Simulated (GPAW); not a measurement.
# Collinear magnetic orders of 1 ML Co on Ir(001), 3 substrate layers with GPAW

Wanted: the moments of 1 ML Co on Ir(001), 3 substrate layers and the energy of each order that was tried.

Main program and level: GPAW 26.7.0; PBE; plane waves with GPAW's PAW setups, scalar-relativistic.

## (1) The structure

The cell holds 4 atoms: 3 Ir and 1 Co. Cell: a = 2.709 Å, b = 2.709 Å, c = 19.596 Å, α = 90.0°, β = 90.0°, γ = 90.0°. pseudomorphic film on the substrate's lattice, hard-sphere layer spacings, unrelaxed, 14 A of vacuum. Vacuum lies along c.

Coordinates:

```
Ir Co
1.0
     2.70907    0.00000    0.00000
     0.00000    2.70907    0.00000
     0.00000    0.00000   19.59587
Ir Co
3 1
Direct
  0.00000 0.00000 0.35722
  0.50000 0.50000 0.45497
  0.00000 0.00000 0.55273
  0.50000 0.50000 0.64278
```

## (2) Order 1, typed as ferro +

The parallel start comes first: it fits the smallest cell, keeps the most symmetry and shows whether parallel moments form.

The input, order1.py:

```python
import json
import numpy as np
from ase import Atoms
from ase.parallel import paropen, parprint
from gpaw import GPAW

atoms = Atoms(['Ir', 'Ir', 'Ir', 'Co'],
    cell=[[2.709068, 0.0, 0.0],
         [0.0, 2.709068, 0.0],
         [0.0, 0.0, 19.595874]],
    scaled_positions=[[0.0, 0.0, 0.357218],
         [0.5, 0.5, 0.454973],
         [0.0, 0.0, 0.552729],
         [0.5, 0.5, 0.642782]],
    pbc=True,
    magmoms=[0.0, 0.0, 0.0, 2.0])
atoms.calc = GPAW(mode={'name': 'pw', 'ecut': 500},
    xc='PBE',
    kpts={'size': (12, 12, 1), 'gamma': True},
    occupations={'name': 'fermi-dirac', 'width': 0.05},
    convergence={'density': 1e-05, 'energy': 1e-05},
    maxiter=250,
    symmetry={'tolerance': 1e-4},
    txt='order1.txt')
e = atoms.get_potential_energy(force_consistent=True)
res = {'free_energy': e, 'energy_sigma0': atoms.get_potential_energy(), 'fermi_energy': atoms.calc.get_fermi_level()}
res['moments'] = atoms.get_magnetic_moments().tolist()
res['total'] = atoms.get_magnetic_moment()
parprint('site moments (muB):', np.round(res['moments'], 3))
parprint(f"total moment: {res['total']:.3f} muB")
parprint(f'free energy: {e:.6f} eV')
atoms.calc.write('order1.gpw')
with paropen('results.json', 'w') as f:
    json.dump(res, f)
```

Run with:

```
OMP_NUM_THREADS=1 mpirun -n 4 gpaw python order1.py > order1.log
```

Numbers of over 12 decimals in the logs are rounded to 6 here.

The log of the run:

```text
site moments (muB): [ 0.112 -0.04   0.205  1.895]
total moment: 2.206 muB
free energy: -33.734903 eV

--- order1.txt ---
Input parameters:
  mode=PW(ecut=500),
  convergence={'density': 1e-05, 'energy': 1e-05},
  kpts=MonkhorstPack(size=(12, 12, 1), gamma=True),
  maxiter=250,
  occupations=Occupations(name='fermi-dirac', width=0.05),
  symmetry=Symmetry(tolerance=0.0001),
  xc=XC(name='PBE')

Diagonalizing LCAO Hamiltonian
Converting LCAO to pw mode
   .------.
  /|      |
 * |      |
 | |      |
 | |      |
 | |      |
 | |      |
 | |      |
 | |      |
 | |      |
 | |  Co  |
 | |      |
 | |      |
 Ir|      |
 | |  Ir  |
 | |      |
 | |      |
 Ir|      |
 | |      |
 | |      |
 | |      |
 | |      |
 | |      |
 | |      |
 | .------.
 |/      /
 *------*

Atoms  # Å, Bohr magnetons
|   | symbol |        x |        y |         z |    initial magnetic moments |
|---|--------|----------|----------|-----------|-----------------------------|
| 0 |     Ir | 0.000000 | 0.000000 |  6.999999 | ( 0.0000,  0.0000,  0.0000) |
| 1 |     Ir | 1.354534 | 1.354534 |  8.915594 | ( 0.0000,  0.0000,  0.0000) |
| 2 |     Ir | 0.000000 | 0.000000 | 10.831208 | ( 0.0000,  0.0000,  0.0000) |
| 3 |     Co | 1.354534 | 1.354534 | 12.595875 | ( 0.0000,  0.0000,  2.0000) |

Unit cell  # Å
| periodic |        x |        y |         z |   lengths |    angles |
|----------|----------|----------|-----------|-----------|-----------|
|      yes | 2.709068 | 0.000000 |  0.000000 |  2.709068 | 90.000000 |
|      yes | 0.000000 | 2.709068 |  0.000000 |  2.709068 | 90.000000 |
|      yes | 0.000000 | 0.000000 | 19.595874 | 19.595874 | 90.000000 |

Number of symmetries: 8

BZ-sampling:
  Number of BZ points: 144
  Number of IBZ points: 28

  Monkhorst-Pack size: [12, 12, 1]
  Monkhorst-Pack shift: [0.041667, 0.041667, 0.0]

K-points  # in reciprocal-cell coordinates
|     |                                coordinates |     weight |
|-----|--------------------------------------------|------------|
|   0 | ( -0.00000000,  -0.00000000,   0.00000000) | 0.00694444 |
|   1 | (  0.08333333,  -0.00000000,   0.00000000) | 0.02777778 |
|   2 | (  0.08333333,   0.08333333,   0.00000000) | 0.02777778 |
|   3 | (  0.16666667,  -0.00000000,   0.00000000) | 0.02777778 |
|   4 | (  0.16666667,   0.08333333,   0.00000000) | 0.05555556 |
|   5 | (  0.16666667,   0.16666667,   0.00000000) | 0.02777778 |
|   6 | (  0.25000000,  -0.00000000,   0.00000000) | 0.02777778 |
|   7 | (  0.25000000,   0.08333333,   0.00000000) | 0.05555556 |
|   8 | (  0.25000000,   0.16666667,   0.00000000) | 0.05555556 |
|   9 | (  0.25000000,   0.25000000,   0.00000000) | 0.02777778 |
| ... |                                            |            |
|  27 | (  0.50000000,   0.50000000,   0.00000000) | 0.00694444 |

Plane wave coefficients: 3686
Cutoff: 500.0 eV

Spin-components: 2 (collinear spins)
Bands:           38
Projectors:      24
Spin-degeneracy: 1
Datatype:        complex128

Parallelization:
  kpt:    4
  domain: 1
  band:   1

Density:
  Valence electrons: 54.0
  Components: 2
  Grid points: [ 14  14 105]
  Charge: 0.0  # |e|

Potential:
  Grid points: [ 14  14 105]

species:
  Ir:
    name:    Iridium
    Z:       77.0
    valence: 15
    core:    62
    charge:  0.0  # [|e|]
    compensation charges:
      type: gauss
      rc: 0.40  # [Å]
      lmax: 2
    cutoffs:
      filter: 2.40  # [Å]
      core: 2.36  # [Å]
    projectors
    | kind |    occ | energy [eV] | rcut [Å] |
    |------|--------|-------------|----------|
    |   6s |  2.000 |      -6.307 |    1.296 |
    |   5p |  6.000 |     -54.741 |    1.328 |
    |   6p |  0.000 |      -1.224 |    1.328 |
    |   5d |  7.000 |      -7.169 |    1.286 |
    |    s |        |      20.905 |    1.296 |
    |    d |        |      20.043 |    1.286 |

    Using partial waves for Ir as LCAO basis

  Co:
    name:    Cobalt
    Z:       27.0
    valence: 9
    core:    18
    charge:  0.0  # [|e|]
    compensation charges:
      type: gauss
      rc: 0.32  # [Å]
      lmax: 2
    cutoffs:
      filter: 1.87  # [Å]
      core: 2.55  # [Å]
    projectors
    | kind |    occ | energy [eV] | rcut [Å] |
    |------|--------|-------------|----------|
    |   4s |  2.000 |      -5.469 |    1.005 |
    |   4p |  0.000 |      -1.277 |    1.058 |
    |   3d |  7.000 |      -8.205 |    1.005 |
    |    s |        |      21.742 |    1.005 |
    |    p |        |      25.934 |    1.058 |
    |    d |        |      19.007 |    1.005 |

    Using partial waves for Co as LCAO basis

Reference energy: -1491357.257913  # eV

eigensolver:
  PPCG
  Converge bands: occupied
  niter=2

density mixing:
  MSR1-Mixer
  Pratt-step length: 0.05
  Maximum mixing coefficient: 0.75
  Old densities: 10
  SVD Regularization: 0.005
  Good broyden scale: 1.0
  Trust region scale: 1.0
  Backstep threshold: 4.0
  History deletion threshold: 6.0
  Fourier metric: weight=20.0, sigma=0.015

occupation numbers:
  Fermi-Dirac:
    width: 0.0500  # eV

poisson solver:
  ecut: 4000.0  # eV

xc functional:
  name: PBE with 2 nearest neighbor stencil

convergence criteria:
- Maximum integral of absolute [dens]ity change: 1e-05 electrons / valence electron
- Maximum [total energy] change in last 3 cyles: 1e-05 eV / valence electron
- Maximum integral of absolute [eigenst]ate change: 4e-08 eV^2 / valence electron
maximum number of iterations: 250

SCF iterations
|iter     |      energy | eigst |  dens |  magmom |
|---------|-------------|-------|-------|---------|
|iter:   1|       0s |  -36.216222 | +0.25 |       |  +2.0015|
|iter:   2|       2s |  -49.267386 | -0.82 | -0.90 |  +1.9289|
|iter:   3|       3s |  -34.562034 | -1.27 | -0.70 |  +1.9524|
|iter:   4|       5s |  -34.198633 | -2.45 | -1.19 |  +1.9603|
|iter:   5|       7s |  -34.064041 | -1.89 | -1.19 |  +1.9252|
|iter:   6|       8s |  -33.864638 | -2.43 | -1.28 |  +1.9768|
|iter:   7|      10s |  -33.777346 | -2.03 | -1.41 |  +2.0325|
|iter:   8|      12s |  -33.648515 | -2.59 | -1.41 |  +2.0649|
|iter:   9|      13s |  -33.655603 | -2.85 | -1.66 |  +2.0687|
|iter:  10|      15s |  -33.661276 | -2.85 | -1.68 |  +2.1032|
|iter:  11|      17s |  -33.681903 | -3.15 | -1.84 |  +2.1005|
|iter:  12|      18s |  -33.701446 | -3.08 | -1.97 |  +2.0987|
|iter:  13|      20s |  -33.715366 | -3.31 | -2.19 |  +2.1125|
|iter:  14|      21s |  -33.708563 | -3.55 | -2.03 |  +2.1462|
|iter:  15|      23s |  -33.707867 | -4.56 | -2.56 |  +2.1534|
|iter:  16|      25s |  -33.708097 | -4.71 | -2.67 |  +2.1759|
|iter:  17|      26s |  -33.708718 | -4.86 | -3.12 |  +2.1956|
|iter:  18|      27s |  -33.708433 | -4.93 | -2.90 |  +2.2012|
|iter:  19|      29s |  -33.708482c| -5.75 | -3.40 |  +2.2037|
|iter:  20|      31s |  -33.708470c| -6.01 | -3.48 |  +2.2062|
|iter:  21|      33s |  -33.708485c| -6.36 | -3.66 |  +2.2053|
|iter:  22|      34s |  -33.708486c| -6.19 | -3.82 |  +2.2070|
|iter:  23|      36s |  -33.708485c| -6.76 | -4.14 |  +2.2068|
|iter:  24|      38s |  -33.708480c| -7.43c| -4.12 |  +2.2066|
|iter:  25|      39s |  -33.708481c| -7.49c| -4.45 |  +2.2064|
|iter:  26|      40s |  -33.708479c| -8.15c| -4.97 |  +2.2063|
|iter:  27|      41s |  -33.708480c| -8.03c| -4.66 |  +2.2061|
|iter:  28|      42s |  -33.708480c| -8.61c| -5.27c|  +2.2060|

Converged in 28 steps
Energy contributions relative to reference atoms: (reference = -1491357.257913)

Energy contributions:
  Kinetic:          14.051074
  Coulomb:         -12.625696
  Zero:             -0.598886
  External:          0.000000
  Xc:              -34.508549
  Entropy:          -0.052848
  Spinorbit:         0.000000
  ----------------------------
  Free energy:     -33.734903
  Extrapolated:    -33.708480

dipole moment: (-19.628530, -19.628530, 0.076449)  # |e|*Ang

Total magnetic moment: (0.000000, 0.000000, 2.206023)

Local magnetic moments
|        x |        y |         z |
|----------|----------|-----------|
| 0.000000 | 0.000000 |  0.111999 |  # Ir   0
| 0.000000 | 0.000000 | -0.040084 |  # Ir   1
| 0.000000 | 0.000000 |  0.205379 |  # Ir   2
| 0.000000 | 0.000000 |  1.894770 |  # Co   3

Fermi level: 2.100
Eigenvalues  # (at kpt = [-0.000, -0.000, 0.000])
| band index |      eig [eV] | occ [0-1] |      eig [eV] | occ [0-1] |
|------------|---------------|-----------|---------------|-----------|
|          0 |       -47.810 |     1.000 |       -47.792 |     1.000 |
|        ... |               |           |               |           |
|         19 |        -0.226 |     1.000 |         0.483 |     1.000 |
|         20 |        -0.034 |     1.000 |         0.617 |     1.000 |
|         21 |        -0.034 |     1.000 |         0.732 |     1.000 |
|         22 |         0.045 |     1.000 |         0.732 |     1.000 |
|         23 |         0.382 |     1.000 |         1.411 |     1.000 |
|         24 |         0.652 |     1.000 |         1.882 |     0.987 |
|         25 |         1.316 |     1.000 |         2.206 |     0.106 |
|         26 |         1.316 |     1.000 |         2.206 |     0.106 |
|         27 |         1.460 |     1.000 |         2.238 |     0.059 |
|         28 |         2.275 |     0.029 |         2.365 |     0.005 |
|         29 |         2.400 |     0.002 |         2.951 |     0.000 |
|         30 |         3.056 |     0.000 |         3.241 |     0.000 |
|         31 |         3.056 |     0.000 |         3.287 |     0.000 |
|         32 |         3.103 |     0.000 |         3.287 |     0.000 |
|         33 |         3.782 |     0.000 |         3.886 |     0.000 |
|        ... |               |           |               |           |
|         37 |        10.175 |     0.000 |        10.219 |     0.000 |

No gap
No difference between direct/indirect transitions
```

It took 48 s on 4 MPI ranks of Intel Xeon 6975P-C (Granite Rapids), shared host; peak memory 1 GiB; 3.1 min of CPU time.

Spin moment in the augmentation sphere by atom:

```
atom  spin moment in the augmentation sphere (μB)
 Ir1                                         0.11
 Ir2                                        -0.04
 Ir3                                         0.21
 Co4                                         1.89
```

This step gave:

| Item | Value |
| --- | --- |
| magnetization | 2.206 μB |
| final state | ferromagnetic |

After 28 cycles the largest moment stands at 1.89 μB.

(Continued in part 2 of 2.)

[Logs and program files are shortened in this print: banners, set-up blocks, solver, clock and traceback lines can be left out without a mark of their own.]

[Logs are printed without paths, hosts, clocks, repeated set-up lines and the standing remarks that a program may print on its own settings, such as how far it seeks lower states.]

[Hosts, paths, dates, database ids (printed as entryN), source tags and the programs' standing remarks are cut or masked in the printed files.]

[Where a cell is said to come from a database of computed structures, the database is the Materials Project.]
